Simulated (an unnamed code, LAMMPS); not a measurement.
# Molecular dynamics of glassy 48SiO2-26Al2O3-13ZnO-13CaO (mol %) (150 atoms), part 2 of 3

Aim: follow glassy 48SiO2-26Al2O3-13ZnO-13CaO (mol %) (150 atoms) for a short time with forces from DFT, then look at structure and electrons in the last frame.

unnamed code; Kohn-Sham DFT, PBE, PAW (set soft_2), plane waves.

The cell: 22 Si, 24 Al, 6 Zn, 6 Ca and 92 O. The quench rate of 20 K/ps far exceeds what a furnace or splat quench reaches. The starting topology of bonds comes from the classical model. The Brillouin zone is sampled at Γ only, in a cell whose shortest periodic width is 12 Å.

So far. Step 3 (Single point at the start): The r.m.s. force component of 1.4 eV/Å sets the starting point.

## Step 4: Dynamics started at 900 K

Without a thermostat the total energy must stay constant, which tests forces and time step. The time step is 1.0 fs.

The input, input.yaml:

```yaml
crystal:
  lattice:
    - [12.3086, 0.0, 0.0]
    - [0.0, 12.3086, 0.0]
    - [0.0, 0.0, 12.3086]
  atoms:
    [... the 150 atom lines of step 3 ...]
kpoints:
  mp_grid: { grid: [1, 1, 1] }
hamiltonian:
  xc: pbe
scf:
  occupations: { method: fermi_dirac, width: 0.078 }
output:
  forces: true
md:
  timestep: 1.0
  n_steps: 116
  ensemble: nve
  temperature: 900
  initial_velocities: maxwell_boltzmann
  seed: 7349
```

Started as:

```
$ dft run input.yaml --threads 4 --pin off --max-ram 8192MiB --backend cpu --events-out ev --progress --plain --runs-dir out
```

Numbers of over 12 decimals in the logs are rounded to 6 here.

The program printed:

```text
Warning: md: disabling space-group detection — thermal motion breaks the input geometry's symmetry, so no spatial operation reduces the k-mesh or symmetrises the density; time reversal is kept, so that k and −k are solved as one point where they differ and the mesh holds both, and exact exchange and, on two spinor components, a DFT+U term hold to it where the run has them: [...]
[...]
Crystal: 150 atoms, lattice volume = 1864.773 Å³
Basis set: ecut = 420 eV, 36377 PW (Γ), exchange–correlation on 180×180×180 points (8 copies of the dense FFT grid, shifted against one another)
Bands: 572, of which v1, the nominal top of the filled ones, is band 422 counted from 1 (421 counted from 0)
Symmetry: 1 space group operations
k-points: 1
[...]
SCF iter   1: F=—  HF=-110071.289519 eV  |F-HF|=—  |Δ(HF+E_count)|=         —  Δρ=2.25e-3  dr2=1.39e-1  ethr=1.77e-3  ⟨swp⟩=7.0  Hψ=2790  notcnv=0  defer=113
[...]
SCF iter  10: F=-110071.299441 eV  HF=-110071.299441 eV  |F-HF|=1.21e-8  |Δ(HF+E_count)|=   9.97e-8  Δρ=1.76e-6  dr2=4.76e-8  ethr=1.18e-11  ⟨swp⟩=4.0  Hψ=1721  notcnv=0
SCF 1 converged in 10 iterations: F = -110071.299441 eV  dr2 = 4.76e-8
[...]
md step     0: t =     0.00 fs  T =   900.0 K  F+E_penalty+E_count = -110071.29944126 eV  E_kin = 17.333766 eV  conserved = -110053.96567540 eV  (10 SCF iters)
[... from here on, the SCF cycles and remarks between the steps are left out ...]
md step     1: t =     1.00 fs  T =   902.5 K  F+E_penalty+E_count = -110071.34982201 eV  E_kin = 17.381741 eV  conserved = -110053.96808100 eV  (9 SCF iters)
md step     2: t =     2.00 fs  T =   902.2 K  F+E_penalty+E_count = -110071.34634237 eV  E_kin = 17.376669 eV  conserved = -110053.96967359 eV  (9 SCF iters)
md step     3: t =     3.00 fs  T =   897.9 K  F+E_penalty+E_count = -110071.26290103 eV  E_kin = 17.292792 eV  conserved = -110053.97010885 eV  (9 SCF iters)
md step     4: t =     4.00 fs  T =   889.0 K  F+E_penalty+E_count = -110071.09073498 eV  E_kin = 17.121327 eV  conserved = -110053.96940766 eV  (9 SCF iters)
md step     5: t =     5.00 fs  T =   876.0 K  F+E_penalty+E_count = -110070.83844484 eV  E_kin = 16.870613 eV  conserved = -110053.96783162 eV  (5 SCF iters)
md step     6: t =     6.00 fs  T =   860.0 K  F+E_penalty+E_count = -110070.52823473 eV  E_kin = 16.562513 eV  conserved = -110053.96572198 eV  (4 SCF iters)
md step     7: t =     7.00 fs  T =   842.6 K  F+E_penalty+E_count = -110070.19076400 eV  E_kin = 16.227369 eV  conserved = -110053.96339510 eV  (4 SCF iters)
md step     8: t =     8.00 fs  T =   825.5 K  F+E_penalty+E_count = -110069.86014493 eV  E_kin = 15.899001 eV  conserved = -110053.96114374 eV  (4 SCF iters)
md step     9: t =     9.00 fs  T =   810.5 K  F+E_penalty+E_count = -110069.56919825 eV  E_kin = 15.609922 eV  conserved = -110053.95927577 eV  (4 SCF iters)
md step    10: t =    10.00 fs  T =   798.9 K  F+E_penalty+E_count = -110069.34446275 eV  E_kin = 15.386346 eV  conserved = -110053.95811670 eV  (9 SCF iters)
md step    11: t =    11.00 fs  T =   791.5 K  F+E_penalty+E_count = -110069.20126778 eV  E_kin = 15.243370 eV  conserved = -110053.95789805 eV  (4 SCF iters)
md step    12: t =    12.00 fs  T =   788.3 K  F+E_penalty+E_count = -110069.14035402 eV  E_kin = 15.181720 eV  conserved = -110053.95863403 eV  (4 SCF iters)
md step    13: t =    13.00 fs  T =   788.6 K  F+E_penalty+E_count = -110069.14772728 eV  E_kin = 15.187639 eV  conserved = -110053.96008857 eV  (4 SCF iters)
md step    14: t =    14.00 fs  T =   791.1 K  F+E_penalty+E_count = -110069.19823162 eV  E_kin = 15.236375 eV  conserved = -110053.96185686 eV  (4 SCF iters)
md step    15: t =    15.00 fs  T =   794.3 K  F+E_penalty+E_count = -110069.26173355 eV  E_kin = 15.298232 eV  conserved = -110053.96350124 eV  (4 SCF iters)
md step    16: t =    16.00 fs  T =   796.8 K  F+E_penalty+E_count = -110069.30999647 eV  E_kin = 15.345345 eV  conserved = -110053.96465104 eV  (4 SCF iters)
md step    17: t =    17.00 fs  T =   797.4 K  F+E_penalty+E_count = -110069.32245043 eV  E_kin = 15.357361 eV  conserved = -110053.96508938 eV  (4 SCF iters)
md step    18: t =    18.00 fs  T =   795.7 K  F+E_penalty+E_count = -110069.28960618 eV  E_kin = 15.324805 eV  conserved = -110053.96480127 eV  (4 SCF iters)
md step    19: t =    19.00 fs  T =   791.8 K  F+E_penalty+E_count = -110069.21340947 eV  E_kin = 15.249436 eV  conserved = -110053.96397369 eV  (4 SCF iters)
md step    20: t =    20.00 fs  T =   786.2 K  F+E_penalty+E_count = -110069.10442770 eV  E_kin = 15.141477 eV  conserved = -110053.96295098 eV  (9 SCF iters)
md step    21: t =    21.00 fs  T =   779.6 K  F+E_penalty+E_count = -110068.97657534 eV  E_kin = 15.014438 eV  conserved = -110053.96213714 eV  (4 SCF iters)
md step    22: t =    22.00 fs  T =   772.5 K  F+E_penalty+E_count = -110068.84095144 eV  E_kin = 14.879089 eV  conserved = -110053.96186239 eV  (4 SCF iters)
md step    23: t =    23.00 fs  T =   765.3 K  F+E_penalty+E_count = -110068.70084834 eV  E_kin = 14.738588 eV  conserved = -110053.96226065 eV  (4 SCF iters)
[...]
md step   109: t =   109.00 fs  T =   784.0 K  F+E_penalty+E_count = -110069.06230084 eV  E_kin = 15.100192 eV  conserved = -110053.96210859 eV  (4 SCF iters)
md step   110: t =   110.00 fs  T =   777.0 K  F+E_penalty+E_count = -110068.92582473 eV  E_kin = 14.964139 eV  conserved = -110053.96168582 eV  (9 SCF iters)
md step   111: t =   111.00 fs  T =   770.2 K  F+E_penalty+E_count = -110068.79485906 eV  E_kin = 14.833423 eV  conserved = -110053.96143573 eV  (4 SCF iters)
md step   112: t =   112.00 fs  T =   763.9 K  F+E_penalty+E_count = -110068.67347122 eV  E_kin = 14.712136 eV  conserved = -110053.96133513 eV  (4 SCF iters)
md step   113: t =   113.00 fs  T =   758.2 K  F+E_penalty+E_count = -110068.56378261 eV  E_kin = 14.602459 eV  conserved = -110053.96132394 eV  (4 SCF iters)
md step   114: t =   114.00 fs  T =   753.2 K  F+E_penalty+E_count = -110068.46688137 eV  E_kin = 14.505562 eV  conserved = -110053.96131965 eV  (4 SCF iters)
md step   115: t =   115.00 fs  T =   748.9 K  F+E_penalty+E_count = -110068.38401977 eV  E_kin = 14.422773 eV  conserved = -110053.96124662 eV  (4 SCF iters)
md step   116: t =   116.00 fs  T =   745.4 K  F+E_penalty+E_count = -110068.31767606 eV  E_kin = 14.356609 eV  conserved = -110053.96106678 eV  (9 SCF iters)
SCF converged after 9 iterations
Free energy (F): -110068.317676 eV
[...]
Internal energy: -110068.317675 eV  (E = F + TS)
E sigma→0 (E₀):  -110068.317675 eV
Entropy (-TS):   -0.000002 eV (-0.000 meV/atom)
Fermi energy:    6.389756 eV
[...]
--- Forces (eV/Å), atoms counted from 1 ---
  atom   1  Si     1.19445066     1.47381363    -0.63876151
  atom   2  Si     0.24231836    -0.07983718    -0.10433977
  atom   3  Si    -1.13274290    -1.26239172     3.94128611
  atom   4  Si     0.33967214    -3.42754665    -0.26287864
  atom   5  Si    -0.48814058    -1.43141211    -1.81593316
  atom   6  Si    -0.31851621    -1.97857078    -3.56028444
  atom   7  Si     2.22342024     1.39153249     4.52595019
  atom   8  Si     0.42569383    -1.95769206    -1.79338337
  atom   9  Si    -1.31783033    -1.62784315    -0.17107149
  atom  10  Si     1.83121118     1.39693355    -1.60304898
  atom  11  Si     2.96918031    -3.64248046     1.21092416
  atom  12  Si     0.62256967     0.96998743     0.20570304
  atom  13  Si    -2.25709420     0.50614723    -0.75983547
  atom  14  Si    -0.88740513     0.42457088    -2.44306154
[...]
atom 149  O      0.62354063     1.72587750    -1.37467061
  atom 150  O      0.80373721    -1.66839021     1.81914227
  max |Σ_I F_I| component: 1.52e-4 eV/Å
--- MD trajectory: 116 steps, t = 0.0 → 116.0 fs ---
  final state: T = 745.4 K   F+E_penalty+E_count = -110068.31767606 eV   E_kin = 14.356609 eV
  conserved energy: peak-to-peak 1.846e-2 eV (1.231e-4 eV/atom) over 116.0 fs
```

Elapsed: 32 min, on 4 threads of Arm Neoverse V2, shared host; peak memory 3.3 GiB.

The program notes that it switched symmetry off.

Rows from the run:

| time (fs) | T (K) | potential (meV/atom) | conserved (meV/atom) |
| --- | --- | --- | --- |
| 0.0 | 900 | 0.0 | 0.00 |
| 8.0 | 826 | 9.6 | 0.03 |
| 15.0 | 794 | 13.6 | 0.01 |
| 23.0 | 765 | 17.3 | 0.02 |
| 31.0 | 658 | 31.1 | 0.07 |
| 39.0 | 755 | 18.6 | -0.02 |
| 46.0 | 733 | 21.5 | 0.03 |
| 54.0 | 718 | 23.4 | 0.02 |
| 62.0 | 752 | 19.1 | 0.04 |
| 70.0 | 787 | 14.4 | -0.02 |
| 77.0 | 660 | 30.8 | 0.07 |
| 85.0 | 719 | 23.2 | 0.01 |
| 93.0 | 730 | 21.9 | 0.05 |
| 101.0 | 797 | 13.2 | 0.00 |
| 108.0 | 791 | 14.0 | 0.02 |
| 116.0 | 745 | 19.9 | 0.03 |

Mean square displacement from the first frame to the last: Si 0.051 Å², Al 0.082 Å², Zn 0.11 Å², Ca 0.12 Å², O 0.12 Å².

The mean square displacement by time lag:

| time lag (fs) | Al (Å²) | Ca (Å²) | O (Å²) | Si (Å²) | Zn (Å²) |
| --- | --- | --- | --- | --- | --- |
| 1.0 | 6.7e-5 | 4.5e-5 | 1.2e-4 | 7.0e-5 | 2.2e-5 |
| 3.0 | 6.0e-4 | 4.0e-4 | 0.00106 | 6.3e-4 | 2.0e-4 |
| 5.0 | 0.00163 | 0.00110 | 0.00289 | 0.00169 | 5.4e-4 |
| 10.0 | 0.00618 | 0.00430 | 0.0106 | 0.00607 | 0.00212 |
| 12.0 | 0.00863 | 0.00612 | 0.0146 | 0.00823 | 0.00302 |
| 15.0 | 0.0127 | 0.00934 | 0.0210 | 0.0115 | 0.00462 |
| 17.0 | 0.0157 | 0.0118 | 0.0254 | 0.0137 | 0.00585 |
| 20.0 | 0.0202 | 0.0158 | 0.0319 | 0.0166 | 0.00790 |
| 24.0 | 0.0261 | 0.0218 | 0.0403 | 0.0198 | 0.0110 |
| 27.0 | 0.0302 | 0.0266 | 0.0464 | 0.0217 | 0.0135 |
| 29.0 | 0.0328 | 0.0300 | 0.0504 | 0.0228 | 0.0152 |
| 31.0 | 0.0353 | 0.0334 | 0.0544 | 0.0239 | 0.0170 |
| 34.0 | 0.0387 | 0.0386 | 0.0603 | 0.0255 | 0.0197 |
| 39.0 | 0.0439 | 0.0473 | 0.0700 | 0.0284 | 0.0244 |
| 41.0 | 0.0459 | 0.0508 | 0.0738 | 0.0298 | 0.0263 |
| 43.0 | 0.0478 | 0.0543 | 0.0775 | 0.0312 | 0.0282 |
| 46.0 | 0.0507 | 0.0594 | 0.0827 | 0.0334 | 0.0311 |
| 48.0 | 0.0526 | 0.0628 | 0.0858 | 0.0349 | 0.0330 |
| 53.0 | 0.0573 | 0.0710 | 0.0923 | 0.0384 | 0.0377 |
| 55.0 | 0.0592 | 0.0741 | 0.0945 | 0.0397 | 0.0396 |
| 58.0 | 0.0619 | 0.0786 | 0.0973 | 0.0415 | 0.0424 |

Over the second half of 116 fs the temperature averages 748 K with swings of 43 K r.m.s. The conserved energy stays within 0.12 meV/atom, peak to peak. From first frame to last O has the largest mean square displacement, 0.12 Å² at the end; the farthest move is 0.77 Å. The mean temperature of 748 K lies well off the 900 K of the input: without a thermostat, part of the starting kinetic energy flows into potential energy (about half from a start near a minimum). The count of bonds goes from 243 in the first frame to 244 in the last, by one set of cutoffs: 4 pairs passed out of them and 5 came within. The run spans 0.12 ps, too short for its means to be equilibrium values.

## Step 5: Distances and neighbours late in the run

The g(r) is a mean over the second half; what follows it is taken at the last frame.

Bonds before and after, by the cutoffs listed below:

| pair | bonds before | bonds after | mean before (Å) | mean after (Å) | spread before (Å) | spread after (Å) |
| --- | --- | --- | --- | --- | --- | --- |
| O-Al | 96 | 95 | 1.759 | 1.784 | 0.079 | 0.082 |
| O-Si | 88 | 88 | 1.610 | 1.648 | 0.061 | 0.056 |
| O-Ca | 33 | 35 | 2.490 | 2.449 | 0.187 | 0.202 |
| O-Zn | 26 | 26 | 2.050 | 2.059 | 0.114 | 0.171 |

Density 3.00 g/cm³, 12.43 Å³ an atom.

Mean of 16 frames. Pair distribution functions g(r), in bins of 0.2 Å:

| r (Å) | total | O-O | O-Al | O-Si | O-Ca | O-Zn | Al-Al |
| --- | --- | --- | --- | --- | --- | --- | --- |
| 1.40 | 0.01 | 0.00 | 0.00 | 0.06 | 0.00 | 0.00 | 0.00 |
| 1.60 | 2.02 | 0.00 | 1.54 | 9.60 | 0.00 | 0.00 | 0.00 |
| 1.80 | 2.04 | 0.00 | 7.78 | 2.26 | 0.00 | 2.08 | 0.00 |
| 2.00 | 0.35 | 0.00 | 0.79 | 0.00 | 0.55 | 3.38 | 0.00 |
| 2.20 | 0.23 | 0.00 | 0.03 | 0.00 | 2.07 | 2.56 | 0.00 |
| 2.40 | 0.31 | 0.38 | 0.07 | 0.00 | 2.80 | 0.21 | 0.00 |
| 2.60 | 1.09 | 2.46 | 0.19 | 0.01 | 1.73 | 0.35 | 0.00 |
| 2.80 | 1.23 | 2.72 | 0.22 | 0.06 | 0.61 | 0.41 | 0.81 |
| 3.00 | 1.12 | 1.61 | 0.38 | 0.24 | 0.63 | 0.55 | 3.03 |
| 3.20 | 1.02 | 0.92 | 0.57 | 0.62 | 0.58 | 0.24 | 3.17 |
| 3.40 | 0.89 | 0.71 | 1.18 | 0.78 | 0.58 | 0.97 | 0.88 |
| 3.60 | 0.99 | 0.78 | 1.27 | 1.28 | 0.81 | 1.05 | 0.62 |
| 3.80 | 0.99 | 0.80 | 1.35 | 1.18 | 0.90 | 1.22 | 0.61 |
| 4.00 | 1.12 | 0.70 | 1.36 | 1.95 | 1.17 | 1.25 | 0.90 |
| 4.20 | 1.21 | 0.65 | 1.74 | 1.92 | 0.81 | 1.73 | 1.04 |
| 4.40 | 1.13 | 0.76 | 1.33 | 1.55 | 1.36 | 1.44 | 0.68 |
| 4.60 | 0.92 | 0.89 | 0.99 | 0.89 | 1.27 | 1.02 | 0.54 |
| 4.80 | 0.95 | 1.16 | 0.74 | 0.64 | 1.64 | 0.95 | 0.94 |
| 5.00 | 1.00 | 1.33 | 0.70 | 0.68 | 0.97 | 0.73 | 0.91 |
| 5.20 | 0.96 | 1.37 | 0.67 | 0.54 | 0.81 | 0.62 | 0.93 |
| 5.40 | 1.01 | 1.26 | 0.79 | 0.81 | 0.92 | 0.73 | 0.77 |
| 5.60 | 0.95 | 1.06 | 0.81 | 0.82 | 0.83 | 0.66 | 1.11 |
| 5.80 | 1.00 | 0.95 | 0.91 | 1.00 | 0.91 | 1.25 | 1.04 |
| 6.00 | 0.98 | 0.89 | 1.11 | 1.14 | 0.81 | 0.85 | 1.07 |

Bonds by pair of elements; cutoffs follow the first minimum of g(r), held within bounds set by covalent radii, and pairs that aren't listed don't count as bonded:

| pair A-B | cutoff (Å) | bonds | mean length (Å) | spread (Å) | shortest (Å) | B about A | A about B |
| --- | --- | --- | --- | --- | --- | --- | --- |
| O-Al | 2.23 | 95 | 1.78 | 0.082 | 1.64 | 1.03 | 3.96 |
| O-Si | 2.16 | 88 | 1.65 | 0.056 | 1.53 | 0.957 | 4 |
| O-Ca | 2.93 | 35 | 2.45 | 0.202 | 1.99 | 0.38 | 5.83 |
| O-Zn | 2.48 | 26 | 2.06 | 0.171 | 1.73 | 0.283 | 4.33 |

How many atoms have how many bonded neighbours:

| element | mean | 2 | 3 | 4 | 5 | 6 | 7 |
| --- | --- | --- | --- | --- | --- | --- | --- |
| Al | 3.96 | 0 | 1 | 23 | 0 | 0 | 0 |
| Ca | 5.83 | 0 | 0 | 0 | 2 | 3 | 1 |
| O | 2.65 | 34 | 56 | 2 | 0 | 0 | 0 |
| Si | 4 | 0 | 0 | 22 | 0 | 0 | 0 |
| Zn | 4.33 | 0 | 0 | 4 | 2 | 0 | 0 |

Bond angles, per cent of each kind in bins of 5°:

| angle (°) | O-Al-O | O-Si-O | O-Ca-O | Al-O-Si | O-Zn-O |
| --- | --- | --- | --- | --- | --- |
| 55–60 | 0.0 | 0.0 | 4.7 | 0.0 | 0.0 |
| 60–65 | 0.0 | 0.0 | 9.3 | 0.0 | 0.0 |
| 65–70 | 0.0 | 0.0 | 1.2 | 0.0 | 2.3 |
| 70–75 | 0.0 | 0.0 | 7.0 | 0.0 | 2.3 |
| 75–80 | 0.0 | 0.0 | 2.3 | 0.0 | 6.8 |
| 80–85 | 0.0 | 0.0 | 9.3 | 0.0 | 2.3 |
| 85–90 | 5.0 | 0.8 | 3.5 | 0.0 | 20.5 |
| 90–95 | 9.2 | 1.5 | 5.8 | 0.0 | 6.8 |
| 95–100 | 11.3 | 8.3 | 10.5 | 0.0 | 6.8 |
| 100–105 | 14.9 | 21.2 | 4.7 | 1.8 | 4.5 |
| 105–110 | 17.7 | 27.3 | 5.8 | 1.8 | 6.8 |
| 110–115 | 11.3 | 21.2 | 2.3 | 5.5 | 6.8 |
| 115–120 | 14.2 | 11.4 | 7.0 | 10.9 | 6.8 |
| 120–125 | 7.1 | 5.3 | 5.8 | 7.3 | 2.3 |
| 125–130 | 4.3 | 2.3 | 4.7 | 16.4 | 2.3 |
| 130–135 | 2.1 | 0.8 | 1.2 | 10.9 | 9.1 |
| 135–140 | 0.0 | 0.0 | 2.3 | 10.9 | 4.5 |
| 140–145 | 1.4 | 0.0 | 0.0 | 10.9 | 0.0 |
| 145–150 | 0.0 | 0.0 | 3.5 | 10.9 | 2.3 |
| 150–155 | 1.4 | 0.0 | 1.2 | 3.6 | 4.5 |
| 155–160 | 0.0 | 0.0 | 3.5 | 3.6 | 0.0 |
| 160–165 | 0.0 | 0.0 | 1.2 | 1.8 | 0.0 |
| 165–170 | 0.0 | 0.0 | 2.3 | 1.8 | 0.0 |
| 170–175 | 0.0 | 0.0 | 1.2 | 1.8 | 2.3 |

Bond angles (no mean is given where the spread exceeds 20°):

| angle | count | mean (°) | spread (°) |
| --- | --- | --- | --- |
| O-Al-O | 141 | 109 | 12.4 |
| O-Si-O | 132 | 109 | 7.6 |
| O-Ca-O | 86 | - | - |
| Al-O-Si | 55 | 134 | 15 |
| O-Zn-O | 44 | - | - |

Oxygen atoms by the number of network formers (Si, P, Ge, B, Al, As, Ga) bound to them:

| network formers bound to O | O atoms | per cent |
| --- | --- | --- |
| 0 | 0 | 0 |
| 1 | 9 | 9.8 |
| 2 | 75 | 81.5 |
| 3 | 8 | 8.7 |

Network units: each former by its oxygen neighbours and how many of them bridge to another former:

| former | O neighbours | bridging O | atoms |
| --- | --- | --- | --- |
| Si | 4 | 3 | 8 |
| Si | 4 | 4 | 14 |
| Al | 3 | 3 | 1 |
| Al | 4 | 3 | 1 |
| Al | 4 | 4 | 22 |

Bond length by coordination (bonds to H left out):

| element | coordination | atoms | mean bond length (Å) |
| --- | --- | --- | --- |
| Al | 3 | 1 | 1.77 |
| Al | 4 | 23 | 1.78 |
| Ca | 5 | 2 | 2.37 |
| Ca | 6 | 3 | 2.47 |
| Ca | 7 | 1 | 2.50 |
| O | 2 | 34 | 1.69 |
| O | 3 | 56 | 1.92 |
| O | 4 | 2 | 2.06 |
| Zn | 4 | 4 | 2.03 |
| Zn | 5 | 2 | 2.11 |

Rings of the network by King's shortest-path rule, up to 12 atoms, one path for each pair of neighbours; H, halogens, alkali and alkaline-earth atoms are left out, and the last column divides by all other atoms, bonded or not:

| ring size (atoms) | rings | per network atom |
| --- | --- | --- |
| 4 | 8 | 0.056 |
| 6 | 10 | 0.069 |
| 8 | 34 | 0.236 |
| 10 | 40 | 0.278 |
| 12 | 30 | 0.208 |

For some of the pairs, g(r) has its first main peak near 2.7 Å (O-O), 1.8 Å (O-Al), 1.6 Å (O-Si), 2.5 Å (O-Ca) and 2.0 Å (O-Zn). Counting bonds as in the table, 96 % of Al atoms have 4, 50 % of Ca atoms have 6, 61 % of O atoms have 3 and all Si atoms have 4 bonded neighbours. The O-Al-O angle averages 109° with a spread of 12°. Counting bonds to Si and Al alone, not to Zn, 82 % of the oxygens join two of these atoms and 10 % one; 9 % join three. The commonest Al unit has 4 oxygens, 4 of them shared with other formers (22 of 24 atoms). Rings of 10 atoms are the most common (33 % of those counted); sizes run from 4 to 12, where the search stops.

(Continued in part 3 of 3.)

[Logs are printed without paths, hosts, clocks, repeated set-up lines and the standing remarks that a program may print on its own settings, such as how far it seeks lower states.]

[Hosts, paths, dates, database ids (printed as entryN), source tags and the programs' standing remarks are cut or masked in the printed files.]
